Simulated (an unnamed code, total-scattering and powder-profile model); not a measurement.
# The PDF of BaBe₃C

Space group Pm-3m (no. 221), a = 4.0470 Å.

```
site  atom    x    y    z
  1a    Ba    0    0    0
  1b     C  1/2  1/2  1/2
  3c    Be  1/2  1/2    0
```

The structure is made up (other elements in a known structure type) and was relaxed with DFT (PBE) in that symmetry; it need not be stable.

G(r) = 4πr[ρ(r) − ρ₀] is calculated in real space: each pair gives a Gaussian of variance (Ui + Uj)(1 − δ₂/r² + Qbroad²r²) and weight bi bj/⟨b⟩², damped by exp(−(Qdamp r)²/2) and cut at Qmax. Settings: neutron weights, Uiso Ba 0.0049, C 0.008, Be 0.0074 Å², Qmax 40 Å⁻¹, Qdamp 0.02 Å⁻¹, Qbroad 0.02 Å⁻¹, δ₂ 2 Å², r up to 20.0 Å.

Q: Where are the maxima of G(r), and which pairs make the first ones?

| maximum (Å) | G (Å⁻²) | heaviest pairs near it |
| --- | --- | --- |
| 2.02 | 3.7 | C–Be 2.023 Å, 6 per C on average |
| 2.86 | 10.6 | Be–Be 2.862 Å, 8 per Be on average; Ba–Be 2.862 Å, 12 per Ba on average |
| 3.50 | -0.9 | Ba–C 3.505 Å, 8 per Ba on average |
| 4.04 | 1.5 | Be–Be 4.047 Å, 6 per Be on average; C–C 4.047 Å, 6 per C on average |

Weights bi bj/⟨b⟩² an atom pair: Ba–Ba 0.52, Ba–C 0.68, Ba–Be 0.80, C–C 0.90, C–Be 1.05, Be–Be 1.23.

Maxima of clear prominence from the shortest distance on, r in Å (G in Å⁻²): 2.02 (3.7), 2.86 (10.6), 3.50 (-0.9), 4.04 (1.5), 4.52 (3.2), 4.96 (9.2), 5.73 (2.0), 6.07 (1.3), 6.39 (4.7), 7.56 (10.8), 8.56 (5.0), 9.09 (2.4), 10.31 (10.9), 11.03 (5.2), 11.79 (3.4), 12.46 (5.2), 13.02 (4.8), 13.64 (1.7), 14.30 (6.6), 14.84 (8.1), 15.91 (4.8), 16.43 (6.7), 17.40 (7.5), 18.73 (4.6), 19.16 (7.9), 19.62 (-2.1).

Partial contributions at the maxima (each with its share of the baseline):

| r (Å) | Ba-Ba | Ba-C | Ba-Be | C-C | C-Be | Be-Be |
| --- | --- | --- | --- | --- | --- | --- |
| 2.00 | 0.0 | -0.1 | -0.4 | -0.1 | 4.9 | -0.8 |
| 2.85 | -0.1 | -0.1 | 5.0 | -0.1 | -0.7 | 6.5 |
| 3.50 | -0.1 | 2.2 | -0.6 | -0.1 | -0.8 | -1.5 |
| 4.05 | 0.6 | -0.2 | -0.7 | 0.8 | -1.0 | 2.1 |
| 4.50 | -0.1 | -0.2 | -0.8 | -0.2 | 6.3 | -1.9 |
| 4.95 | -0.1 | -0.3 | 4.9 | -0.2 | -1.2 | 6.0 |
| 5.75 | 0.8 | -0.3 | -1.0 | 1.0 | -1.2 | 2.6 |
| 6.05 | -0.1 | -0.3 | -1.1 | -0.2 | 5.2 | -2.3 |
| 6.40 | -0.1 | -0.3 | 3.2 | -0.2 | -1.3 | 3.4 |
| 7.55 | -0.1 | -0.4 | 5.8 | -0.3 | -1.3 | 6.9 |
| 8.55 | -0.2 | -0.3 | 3.0 | -0.3 | -0.1 | 2.9 |
| 9.10 | 0.8 | -0.3 | -1.6 | 1.1 | 0.5 | 2.0 |

Run time: 6 s on 4 threads of Arm Neoverse V1, shared host (unnamed code, cell relaxation, PBE, BaBe3C, 5 atoms, k-mesh 6×6×6, cutoff 420 eV).

[Logs are printed without paths, hosts, clocks, repeated set-up lines and the standing remarks that a program may print on its own settings, such as how far it seeks lower states.]

[A formula made up here can match a known compound.]
